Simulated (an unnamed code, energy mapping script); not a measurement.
# MnBr2 monolayer: energy mapping under PBEsol+U (5.6 eV)

Aim: the exchange couplings of MnBr2 monolayer from the energies of a few collinear orders, and the ordering temperature that they give.

Main program and level: unnamed code; PBEsol with U = 5.6 eV on Mn d, ortho-atomic projectors; plane waves, U on orthogonalised atomic orbitals unless named otherwise, collinear spin, no spin–orbit coupling.

## Step 1: The starting structure

The cell holds 3 atoms: 1 Mn and 2 Br. Its edges and angles: a = 3.820 Å, b = 3.820 Å, c = 18.095 Å, α = 90.0°, β = 90.0°, γ = 120.0°. It derives from MnBr2. one layer cut from the bulk crystal, unrelaxed, 15 A of vacuum. Vacuum lies along c.

Coordinates:

```cif
data_structure
_symmetry_space_group_name_H-M 'P 1'
_symmetry_Int_Tables_number 1
_cell_length_a 3.8200
_cell_length_b 3.8200
_cell_length_c 18.0950
_cell_angle_alpha 90.000
_cell_angle_beta 90.000
_cell_angle_gamma 120.000
_cell_volume 228.67
loop_
_atom_site_label
_atom_site_type_symbol
_atom_site_fract_x
_atom_site_fract_y
_atom_site_fract_z
_atom_site_occupancy
Mn1 Mn 0.00000 0.00000 0.50000 1
Br2 Br 0.66667 0.33333 0.58552 1
Br3 Br 0.33333 0.66667 0.41448 1
```

The U corrects the self-interaction that lets semilocal functionals spread d and f electrons too far. Its value here is typed, not computed.

## Step 2: One set of occupation matrices for all orders

A corrected shell can settle in several orbital fillings. One parallel run, with an occupation width a fifth wider than the orders use, therefore is to supply the occupation matrices. All orders start from them.

input.yaml

```yaml
crystal:
  lattice:
    - [3.819999975, 0.0, 0.0]
    - [-1.909999988, 3.308217021, 0.0]
    - [0.0, 0.0, 18.095]
  atoms:
    - { symbol: Mn, position: [0.0, 0.0, 0.5], spin: 4.5 }
    - { symbol: Br, position: [0.666666667, 0.333333333, 0.585521] }
    - { symbol: Br, position: [0.333333333, 0.666666667, 0.414479] }
magnetization:
  spin_polarized: true
kpoints:
  mp_grid: { grid: [7, 7, 1] }
hamiltonian:
  xc: pbesol
  hubbard:
    sites: [{ species: Mn, l: d, u_eff: 5.6 }]
    projectors: ortho-atomic
scf:
  occupations: { method: fermi_dirac, width: 0.06 }
output:
  eigenvalues: true
```

Started as:

```console
$ dft run input.yaml --threads 4 --pin off --max-ram 8192MiB --backend cpu --events-out ev --progress --plain --runs-dir out
```

Numbers of over 12 decimals in the logs are rounded to 6 here.

The program printed:

```text
Engine: dft, aarch64-unknown-linux-gnu
Pseudopotentials: kind: paw
Pseudopotential: Mn, paw, valence charge 15, recommended cutoff 420 eV (normal), Mn.paw
Pseudopotential: Br, paw, valence charge 7, recommended cutoff 420 eV (normal), Br.paw
Functional definition: PBEsol
  exchange = pbesol_x
  correlation = pbesol_c
Crystal: 3 atoms, lattice volume = 228.674 Å³
Basis set: ecut = 420 eV, 4429 PW (Γ)
Bands: 21, of which v1, the nominal top of the filled ones, is band 15 counted from 1 (14 counted from 0)
Symmetry: 12 space group operations
Space group: P-3m1 (ITA 164), of the structure as read, at distance tolerance 6.1e-5 Å
Magnetic group: BNS 164.85 (UNI 1315), of the structure as read, at distance tolerance 6.1e-5 Å
k-points: 8 of 49
Non-local potential: Mn, projectors of the file, l = 0: 3, l = 1: 2, l = 2: 3, l = 3: 1
Non-local potential: Br, projectors of the file, l = 0: 2, l = 1: 2, l = 2: 2
PAW form: soft (Blöchl's): semilocal exchange-correlation on the pseudo side does not see the compensation charge
PAW frozen core: Mn, regenerated for the run's functional, and the local potential with it (the file was generated under x = pbe(κ = 0.804, μ = 0.219515), c = pbe(β = 0.066725))
PAW frozen core: Br, regenerated for the run's functional, and the local potential with it (the file was generated under x = pbe(κ = 0.804, μ = 0.219515), c = pbe(β = 0.066725))
PAW one-centre angular grid: Mn, 590 points (default); XC on 64 Gauss nodes
PAW one-centre angular grid: Br, 110 points (default); XC on 64 Gauss nodes
Initial density: superposition of atomic densities (neutral atoms: chi_scale 0, normalization atom)
Starting moments: Σ|m| = 4.5 μB on 1 of 3 sites
Initial wavefunctions: pseudopotential atomic-orbital guess
Functional: x = pbesol(κ = 0.804, μ = 0.123457), c = pbesol(β = 0.046)
iter 1 solved again at ethr=1.70e-3 eV; its pass at ethr=3.10e-3 eV (dr2=4.94e-1 eV) is discarded
SCF iter   1: F=—  HF=-9342.546221 eV  |F-HF|=—  |Δ(HF+E_count)|=         —  Δρ=1.52e-2 (↑1.52e-2 ↓1.21e-2)  dr2=4.66e-1  dr2_m=2.89e-1  M=5.000 μB ∫|m|=5.000 μB  β_m=1.00  ethr=1.70e-3  ⟨swp⟩=1.0  Hψ=2591  notcnv=0
preconditioner: auto → Resta (q_TF=auto, 1.934 Å⁻¹)  ε∞=2.1  [insulator: Δε(μ)=3.824 eV  Ē_g=10.980 eV  σ=0.060 eV  W_gap=1.00  n_scr=28 (ndim 8)  ℏωp=11.3 eV  f_vac=0.632  D(μ)=0.00/eV (n_scr^D=0)  ε∞_Penn≈2.1  vacuum switching on, ρ_ref=8.7e-3 e/Å³]
spin=Collinear: Resta preconditioning applied to the charge; magnetization (m = ρ↑ − ρ↓) channel mixes plain (no charge-response kernel on spin).
SCF iter   2: F=—  HF=-9342.622792 eV  |F-HF|=—  |Δ(HF+E_count)|=   7.66e-2  Δρ=4.69e-3 (↑4.08e-3 ↓4.69e-3)  dr2=1.73e-1  dr2_m=7.72e-4  M=5.000 μB ∫|m|=5.000 μB  β_m=1.00  ethr=1.61e-3  ⟨swp⟩=2.6  Hψ=596  notcnv=0
[...]
iter 11 met the thresholds in force, and the SCF goes on: an eigenvalue changes by 1.38 meV, over its tolerance of 0.50 meV (output.eigenvalues, Limitations)
SCF iter  11: F=-9342.924140 eV  HF=-9342.924140 eV  |F-HF|=5.43e-8  |Δ(HF+E_count)|=   3.84e-8  Δρ=4.90e-6 (↑4.90e-6 ↓1.05e-6)  dr2=4.71e-8  dr2_m=8.18e-9  M=5.000 μB ∫|m|=5.001 μB  β_m=1.00  ethr=1.52e-10  ⟨swp⟩=1.0  Hψ=968  notcnv=0
Mixer restart at iter 11: flushing history
SCF iter  12: F=-9342.924140 eV  HF=-9342.924140 eV  |F-HF|=1.94e-7  |Δ(HF+E_count)|=   4.64e-8  Δρ=7.09e-6 (↑7.09e-6 ↓2.86e-6)  dr2=1.74e-7  dr2_m=1.08e-8  M=5.000 μB ∫|m|=5.001 μB  β_m=1.00  ethr=1.52e-10  ⟨swp⟩=2.1  Hψ=569  notcnv=0  κ⁻¹=1.0e0(r=1)
SCF iter  13: F=-9342.924140 eV  HF=-9342.924140 eV  |F-HF|=6.33e-9  |Δ(HF+E_count)|=   6.33e-8  Δρ=4.09e-7 (↑4.09e-7 ↓3.90e-7)  dr2=7.13e-9  dr2_m=5.40e-12  M=5.000 μB ∫|m|=5.001 μB  ethr=1.52e-10  ⟨swp⟩=1.0  Hψ=965  notcnv=0
SCF 1 converged in 13 iterations: F = -9342.924140 eV  dr2 = 7.13e-9
[...]
SCF converged after 13 iterations
an eigenvalue changed by more than its tolerance at an iteration that met the thresholds in force, so the SCF went on 2 times, its first undamped step at iteration 11: the last check found none over its tolerance
Magnetization: 5.0000 μB (17.0000 up, 12.0000 down)
Absolute magnetization: 5.0008 μB (∫|ρ↑−ρ↓|, with the PAW one-centre terms)
Spin contamination: 0.0098 ħ² per cell (⟨S²⟩ above its minimum at these occupations)
Per-site moments (μB) at R_I (Å): [(4.591222, 1.111372), (0.036006, 1.111372), (0.036006, 1.111372)]
Free energy (F): -9342.924140 eV
Harris-Foulkes:  -9342.924140 eV  (|F-HF|=6.33e-9)
Internal energy: -9342.924140 eV  (E = F + TS)
E sigma→0 (E₀):  -9342.924140 eV
Fermi energy:    -0.954350 eV
--- Per-component energies (eV) ---
  E_band       = -629.598926
  E_kinetic    = 563.016159
  E_local      = -13824.241077  (includes V_loc(G=0)·N_el)
  E_nonlocal   = 396.734077
  E_hartree    = 6463.534643
  E_xc         = -631.843550
  E_vxc        = -347.277505  (∫ρ·V_xc dr)
  E_hubbard    = 0.627040  (on-site DFT+U / exact-exchange correction)
  E_vhub       = -13.374807  (the Hubbard potential's part of the band-sum identity)
  E_paw        = -5683.427813  (= ΣΔE_a)
  E_vpaw       = -331.531735  (= ΣTr[D̂ρ^β])
  E_aug_tail   = -0.000010  (compensation charges beyond the density's cutoff)
  E_ewald      = 3372.322200
  E_core_change = 0.354191  (= ΣΔE_core)
  E_smearing   = -0.000000  (= −TS)
  E_closure    = -0.000000  (closes the sum)
  Σ components = -9342.924140   (vs F -9342.924140, Δ=0.00e0)
--- Band table (eV; the first three rows and the last of 16) ---
  k-point 0 ↑: bands = [... 11 lower, -6.0664, -4.2064, -3.5925, -3.5925, -2.8860, -2.8860, 0.8906, 2.2164, ... 2 higher]
  k-point 1 ↑: bands = [... 11 lower, -6.1543, -4.2183, -4.0672, -3.7739, -3.5098, -2.9566, 1.5718, 3.0163, ... 2 higher]
  k-point 2 ↑: bands = [... 11 lower, -6.3823, -5.2527, -4.5392, -4.2257, -3.6157, -3.0467, 2.0930, 3.0163, ... 2 higher]
  k-point 7 ↓: bands = [... 11 lower, -4.3102, 1.8651, 1.9328, 1.9703, 2.2480, 2.2499, 3.5743, 4.8151, ... 2 higher]
Occupation matrices written to <dir>
```

The job ended after 2.4 s (4 threads of Arm Neoverse V1, shared host; peak memory 0.51 GiB).

This step gave:

| Quantity | Value |
| --- | --- |
| final state | ferromagnetic |
| electrons in the corrected shells | 5.225 e |
| largest moment | 4.591 μB |

## Step 3: Order 1: parallel, cell A of 6 atoms

Each cell gets its own parallel run on the same mesh, so that most of the mesh error cancels in the differences.

input.yaml

```yaml
crystal:
  lattice:
    - [3.819999975, 0.0, 0.0]
    - [-3.819999976, 6.616434042, 0.0]
    - [0.0, 0.0, 18.095]
  atoms:
    - { symbol: Mn, position: [0.0, 0.0, 0.5], spin: 4.5 }
    - { symbol: Mn, position: [0.0, 0.5, 0.5], spin: 4.5 }
    - { symbol: Br, position: [0.666666667, 0.166666666, 0.585521] }
    - { symbol: Br, position: [0.666666667, 0.666666667, 0.585521] }
    - { symbol: Br, position: [0.333333333, 0.333333334, 0.414479] }
    - { symbol: Br, position: [0.333333333, 0.833333333, 0.414479] }
magnetization:
  spin_polarized: true
kpoints:
  mp_grid: { grid: [8, 4, 1] }
hamiltonian:
  xc: pbesol
  hubbard:
    sites:
      - { species: Mn, l: d, u_eff: 5.6 }
      - { site: 0, l: d, u_eff: 5.6, starting_ns: [{ spin: up, occupation_matrix: mn1_major }, { spin: down, occupation_matrix: mn1_minor }] }
      - { site: 1, l: d, u_eff: 5.6, starting_ns: [{ spin: up, occupation_matrix: mn1_major }, { spin: down, occupation_matrix: mn1_minor }] }
    projectors: ortho-atomic
    occupation_matrices:
      mn1_major:
        matrix:
          - [0.999, 0.0, 0.0, 0.0, 0.0]
          - [0.0, 0.998, 0.0, 0.0, 0.001]
          - [0.0, 0.0, 0.998, 0.001, 0.0]
          - [0.0, 0.0, 0.001, 0.998, 0.0]
          - [0.0, 0.001, 0.0, 0.0, 0.998]
      mn1_minor:
        matrix:
          - [0.017, 0.0, 0.0, 0.0, 0.0]
          - [0.0, 0.065, 0.0, 0.0, -0.035]
          - [0.0, 0.0, 0.065, -0.035, 0.0]
          - [0.0, 0.0, -0.035, 0.043, 0.0]
          - [0.0, -0.035, 0.0, 0.0, 0.043]
scf:
  occupations: { method: fermi_dirac, width: 0.05 }
output:
  eigenvalues: true
```

The program printed:

```text
[...]
Crystal: 6 atoms, lattice volume = 457.347 Å³
Basis set: ecut = 420 eV, 8903 PW (Γ)
Bands: 41, of which v1, the nominal top of the filled ones, is band 29 counted from 1 (28 counted from 0)
Symmetry: 8 space group operations
[...]
k-points: 13 of 32
[...]
Starting moments: Σ|m| = 9 μB on 2 of 6 sites
[...]
SCF iter  13: F=-18685.848490 eV  HF=-18685.848490 eV  |F-HF|=8.52e-9  |Δ(HF+E_count)|=   9.39e-8  Δρ=3.80e-7 (↑3.58e-7 ↓3.80e-7)  dr2=9.71e-9  dr2_m=7.89e-11  M=10.000 μB ∫|m|=10.002 μB  ethr=8.66e-11  ⟨swp⟩=1.1  Hψ=2961  notcnv=0
SCF 1 converged in 13 iterations: F = -18685.848490 eV  dr2 = 9.71e-9
[...]
SCF converged after 13 iterations
[...]
Magnetization: 10.0000 μB (34.0000 up, 24.0000 down)
Absolute magnetization: 10.0017 μB (∫|ρ↑−ρ↓|, with the PAW one-centre terms)
[...]
Per-site moments (μB) at R_I (Å): [(4.591222, 1.111372), (4.591222, 1.111372), (0.035992, 1.111372), (0.035992, 1.111372), (0.035992, 1.111372), (0.035992, 1.111372)]
Free energy (F): -18685.848490 eV
[...]
Internal energy: -18685.848490 eV  (E = F + TS)
E sigma→0 (E₀):  -18685.848490 eV
Fermi energy:    -0.961139 eV
[...]
--- Specified on-site occupations, and those of the state reported ---
  electrons in the specified blocks: 10.4480 specified, 10.4492 found
  site 0 (l=d) ↑: largest change of an orbital's occupation 0.0006; electrons 4.9910 specified, 4.9916 found; spectral distance 0.0008
[...]
site 0 (l=d) ↓: largest change of an orbital's occupation 0.0003; electrons 0.2330 specified, 0.2330 found; spectral distance 0.0003
[...]
--- Band table (eV; the first three rows and the last of 26) ---
  k-point 0 ↑: bands = [... 25 lower, -4.8902, -4.6717, -4.2065, -3.5926, -3.5926, -3.3319, -3.0961, -2.8861, ... 8 higher]
  k-point 1 ↑: bands = [... 25 lower, -4.7860, -4.4999, -4.1390, -4.0478, -3.7321, -3.4366, -3.3942, -3.0795, ... 8 higher]
  k-point 2 ↑: bands = [... 25 lower, -4.9797, -4.3803, -4.3803, -4.1034, -4.1034, -3.6919, -3.6919, -3.0284, ... 8 higher]
  k-point 12 ↓: bands = [... 25 lower, 1.8192, 1.8464, 1.8464, 1.9206, 1.9206, 2.2798, 2.2798, 2.2966, ... 8 higher]
Occupation matrices written to <dir>
```

Run time: 14 s. Hardware: 4 threads; peak memory 1.1 GiB; 54 s of CPU time.

Spin moment in the sphere by atom:

| atom | spin moment in the sphere (μB) |
| --- | --- |
| Mn1 | 4.59 |
| Mn2 | 4.59 |
| Br3 | 0.04 |
| Br4 | 0.04 |
| Br5 | 0.04 |
| Br6 | 0.04 |

The run ends ferromagnetic.

## Step 4: Run 2 (compensated +−; cell A, 6 atoms)

This order reverses 4 of the 6 neighbours at 3.82 Å, 4 of the 6 neighbours at 6.62 Å and 0 of the 6 neighbours at 7.64 Å, counted for an average magnetic atom.

input.yaml, as its differences from that of step 3:

```diff
@@ -7,3 +7,3 @@
     - { symbol: Mn, position: [0.0, 0.0, 0.5], spin: 4.5 }
-    - { symbol: Mn, position: [0.0, 0.5, 0.5], spin: 4.5 }
+    - { symbol: Mn, position: [0.0, 0.5, 0.5], spin: -4.5 }
     - { symbol: Br, position: [0.666666667, 0.166666666, 0.585521] }
@@ -22,3 +22,3 @@
       - { site: 0, l: d, u_eff: 5.6, starting_ns: [{ spin: up, occupation_matrix: mn1_major }, { spin: down, occupation_matrix: mn1_minor }] }
-      - { site: 1, l: d, u_eff: 5.6, starting_ns: [{ spin: up, occupation_matrix: mn1_major }, { spin: down, occupation_matrix: mn1_minor }] }
+      - { site: 1, l: d, u_eff: 5.6, starting_ns: [{ spin: up, occupation_matrix: mn1_minor }, { spin: down, occupation_matrix: mn1_major }] }
     projectors: ortho-atomic
```

The program printed:

```text
[...]
Crystal: 6 atoms, lattice volume = 457.347 Å³
Basis set: ecut = 420 eV, 8903 PW (Γ)
Bands: 41, of which v1, the nominal top of the filled ones, is band 29 counted from 1 (28 counted from 0)
Symmetry: 4 space group operations
[...]
k-points: 13 of 32
[...]
Starting moments: Σ|m| = 9 μB on 2 of 6 sites
Starting magnetic order: antiferromagnet; a translation exchanges its spin sublattices: spin-degenerate at every k-point
[...]
SCF iter  13: F=-18685.846061 eV  HF=-18685.846061 eV  |F-HF|=3.02e-9  |Δ(HF+E_count)|=   3.46e-8  Δρ=4.31e-7 (↑4.31e-7 ↓4.31e-7)  dr2=2.81e-9  dr2_m=1.66e-10  M=0.000 μB ∫|m|=9.857 μB  ethr=6.06e-11  ⟨swp⟩=1.0  Hψ=1448  notcnv=0
SCF 1 converged in 13 iterations: F = -18685.846061 eV  dr2 = 2.81e-9
[...]
SCF converged after 13 iterations
[...]
Magnetization: 0.0000 μB (29.0000 up, 29.0000 down)
Absolute magnetization: 9.8581 μB (∫|ρ↑−ρ↓|, with the PAW one-centre terms)
[...]
Per-site moments (μB) at R_I (Å): [(4.584931, 1.111372), (-4.584931, 1.111372), (0.011057, 1.111372), (-0.011057, 1.111372), (-0.011057, 1.111372), (0.011057, 1.111372)]
Free energy (F): -18685.846061 eV
[...]
Internal energy: -18685.846061 eV  (E = F + TS)
E sigma→0 (E₀):  -18685.846061 eV
Fermi energy:    -0.988625 eV
[...]
--- Specified on-site occupations, and those of the state reported ---
  electrons in the specified blocks: 10.4480 specified, 10.4510 found
[...]
--- Band table (eV; the first three rows and the last of 26) ---
  k-point 0 ↑: bands = [... 25 lower, -3.5483, -3.5479, -3.0791, -3.0694, 0.9642, 1.3752, 1.9868, 2.0106, ... 8 higher]
  k-point 1 ↑: bands = [... 25 lower, -4.0182, -3.7045, -3.3995, -3.0359, 1.3815, 1.4878, 2.0133, 2.0216, ... 8 higher]
  k-point 2 ↑: bands = [... 25 lower, -3.9963, -3.9386, -3.6695, -3.0136, 1.3861, 1.9152, 2.0034, 2.0321, ... 8 higher]
  k-point 12 ↓: bands = [... 25 lower, -4.5804, -4.2447, -3.7123, -3.3016, 1.8096, 1.8368, 1.9116, 2.2654, ... 8 higher]
Occupation matrices written to <dir>
```

Wall time 7.9 s (4 threads); peak memory 1.1 GiB.

Spin moment in the sphere by atom:

| atom | spin moment in the sphere (μB) |
| --- | --- |
| Mn1 | 4.58 |
| Mn2 | -4.58 |
| Br3 | 0.01 |
| Br4 | -0.01 |
| Br5 | -0.01 |
| Br6 | 0.01 |

The run ends antiferromagnetic, 1.21 meV a magnetic atom above the parallel order of its cell.

## Step 5: Run 3 (parallel; cell B, 9 atoms)

The parallel order again, as the reference for this cell.

input.yaml

```yaml
crystal:
  lattice:
    - [-1.0e-09, 6.616434042, 0.0]
    - [-5.729999964, 9.924651063, 0.0]
    - [0.0, 0.0, 18.095]
  atoms:
    - { symbol: Mn, position: [0.0, 0.0, 0.5], spin: 4.5 }
    - { symbol: Mn, position: [0.0, 0.333333333, 0.5], spin: 4.5 }
    - { symbol: Mn, position: [0.0, 0.666666667, 0.5], spin: 4.5 }
    - { symbol: Br, position: [0.666666667, 0.666666666, 0.585521] }
    - { symbol: Br, position: [0.666666667, 0.0, 0.585521] }
    - { symbol: Br, position: [0.666666667, 0.333333333, 0.585521] }
    - { symbol: Br, position: [0.333333333, 0.0, 0.414479] }
    - { symbol: Br, position: [0.333333333, 0.333333334, 0.414479] }
    - { symbol: Br, position: [0.333333333, 0.666666667, 0.414479] }
magnetization:
  spin_polarized: true
kpoints:
  mp_grid: { grid: [7, 7, 1] }
hamiltonian:
  xc: pbesol
  hubbard:
    sites:
      - { species: Mn, l: d, u_eff: 5.6 }
      - { site: 0, l: d, u_eff: 5.6, starting_ns: [{ spin: up, occupation_matrix: mn1_major }, { spin: down, occupation_matrix: mn1_minor }] }
      - { site: 1, l: d, u_eff: 5.6, starting_ns: [{ spin: up, occupation_matrix: mn1_major }, { spin: down, occupation_matrix: mn1_minor }] }
      - { site: 2, l: d, u_eff: 5.6, starting_ns: [{ spin: up, occupation_matrix: mn1_major }, { spin: down, occupation_matrix: mn1_minor }] }
    projectors: ortho-atomic
    occupation_matrices:
      mn1_major:
        matrix:
          - [0.999, 0.0, 0.0, 0.0, 0.0]
          - [0.0, 0.998, 0.0, 0.0, 0.001]
          - [0.0, 0.0, 0.998, 0.001, 0.0]
          - [0.0, 0.0, 0.001, 0.998, 0.0]
          - [0.0, 0.001, 0.0, 0.0, 0.998]
      mn1_minor:
        matrix:
          - [0.017, 0.0, 0.0, 0.0, 0.0]
          - [0.0, 0.065, 0.0, 0.0, -0.035]
          - [0.0, 0.0, 0.065, -0.035, 0.0]
          - [0.0, 0.0, -0.035, 0.043, 0.0]
          - [0.0, -0.035, 0.0, 0.0, 0.043]
scf:
  occupations: { method: fermi_dirac, width: 0.05 }
output:
  eigenvalues: true
```

The program printed:

```text
[...]
Crystal: 9 atoms, lattice volume = 686.021 Å³
Basis set: ecut = 420 eV, 13333 PW (Γ)
Bands: 61, of which v1, the nominal top of the filled ones, is band 44 counted from 1 (43 counted from 0)
Symmetry: 36 space group operations
[...]
k-points: 8 of 49
[...]
Starting moments: Σ|m| = 13.5 μB on 3 of 9 sites
[...]
k-point 1 ↑: bands = [... 40 lower, -5.0954, -5.0124, -4.1597, -3.8188, -3.6819, -3.6679, -3.6179, -3.4136, ... 13 higher]
  k-point 2 ↑: bands = [... 40 lower, -4.9071, -4.6032, -4.2706, -4.0736, -4.0588, -3.7309, -3.4293, -3.3943, ... 13 higher]
  k-point 7 ↓: bands = [... 40 lower, 2.0069, 2.0069, 2.0236, 2.0941, 2.0941, 2.0949, 2.1628, 2.2174, ... 13 higher]
Occupation matrices written to <dir>
[key lines of the parts left out:]
SCF converged after 12 iterations
Magnetization: 15.0000 μB (51.0000 up, 36.0000 down)
Free energy (F): -28028.772864 eV
Fermi energy:    -0.950387 eV
```

Elapsed: 18 s, on 4 threads; peak memory 1.8 GiB; 69 s of CPU time.

The run ends ferromagnetic. For each magnetic atom its energy differs from the parallel run of the first cell by -0.04 meV, an error that one common reference would have brought in.

## Step 6: Uncompensated ++− start in cell B (9 atoms)

This order reverses 4 of the 6 neighbours at 3.82 Å, 0 of the 6 neighbours at 6.62 Å and 4 of the 6 neighbours at 7.64 Å, counted for an average magnetic atom.

input.yaml, as its differences from that of step 5:

```diff
@@ -8,3 +8,3 @@
     - { symbol: Mn, position: [0.0, 0.333333333, 0.5], spin: 4.5 }
-    - { symbol: Mn, position: [0.0, 0.666666667, 0.5], spin: 4.5 }
+    - { symbol: Mn, position: [0.0, 0.666666667, 0.5], spin: -4.5 }
     - { symbol: Br, position: [0.666666667, 0.666666666, 0.585521] }
@@ -26,3 +26,3 @@
       - { site: 1, l: d, u_eff: 5.6, starting_ns: [{ spin: up, occupation_matrix: mn1_major }, { spin: down, occupation_matrix: mn1_minor }] }
-      - { site: 2, l: d, u_eff: 5.6, starting_ns: [{ spin: up, occupation_matrix: mn1_major }, { spin: down, occupation_matrix: mn1_minor }] }
+      - { site: 2, l: d, u_eff: 5.6, starting_ns: [{ spin: up, occupation_matrix: mn1_minor }, { spin: down, occupation_matrix: mn1_major }] }
     projectors: ortho-atomic
```

The program printed:

```text
[...]
Crystal: 9 atoms, lattice volume = 686.021 Å³
Basis set: ecut = 420 eV, 13333 PW (Γ)
Bands: 61, of which v1, the nominal top of the filled ones, is band 44 counted from 1 (43 counted from 0)
Symmetry: 12 space group operations
[...]
k-points: 8 of 49
[...]
Starting moments: Σ|m| = 13.5 μB on 3 of 9 sites
[...]
k-point 1 ↑: bands = [... 40 lower, -3.8130, -3.6576, -3.5385, -3.4928, -3.2102, -3.0849, 1.2084, 1.9076, ... 13 higher]
  k-point 2 ↑: bands = [... 40 lower, -4.0273, -3.9486, -3.5515, -3.4008, -3.3294, -3.1834, 1.6086, 1.8106, ... 13 higher]
  k-point 7 ↓: bands = [... 40 lower, -3.2819, 1.3013, 1.5667, 1.6047, 1.9876, 2.0143, 2.0719, 2.0777, ... 13 higher]
Occupation matrices written to <dir>
[key lines of the parts left out:]
SCF converged after 11 iterations
Magnetization: 5.0000 μB (46.0000 up, 41.0000 down)
Free energy (F): -28028.770126 eV
Fermi energy:    -0.981394 eV
```

Run time: 20 s. Hardware: 4 threads; peak memory 1.8 GiB.

The run ends ferrimagnetic, 0.91 meV a magnetic atom above the parallel order of its cell.

(Continued in part 2 of 2.)

[Logs and program files are shortened in this print: banners, set-up blocks, solver, clock and traceback lines can be left out without a mark of their own.]

[Logs are printed without paths, hosts, clocks, repeated set-up lines and the standing remarks that a program may print on its own settings, such as how far it seeks lower states.]

[Hosts, paths, dates, database ids (printed as entryN), source tags and the programs' standing remarks are cut or masked in the printed files.]

[Where a cell is said to come from a database of computed structures, the database is the Materials Project.]
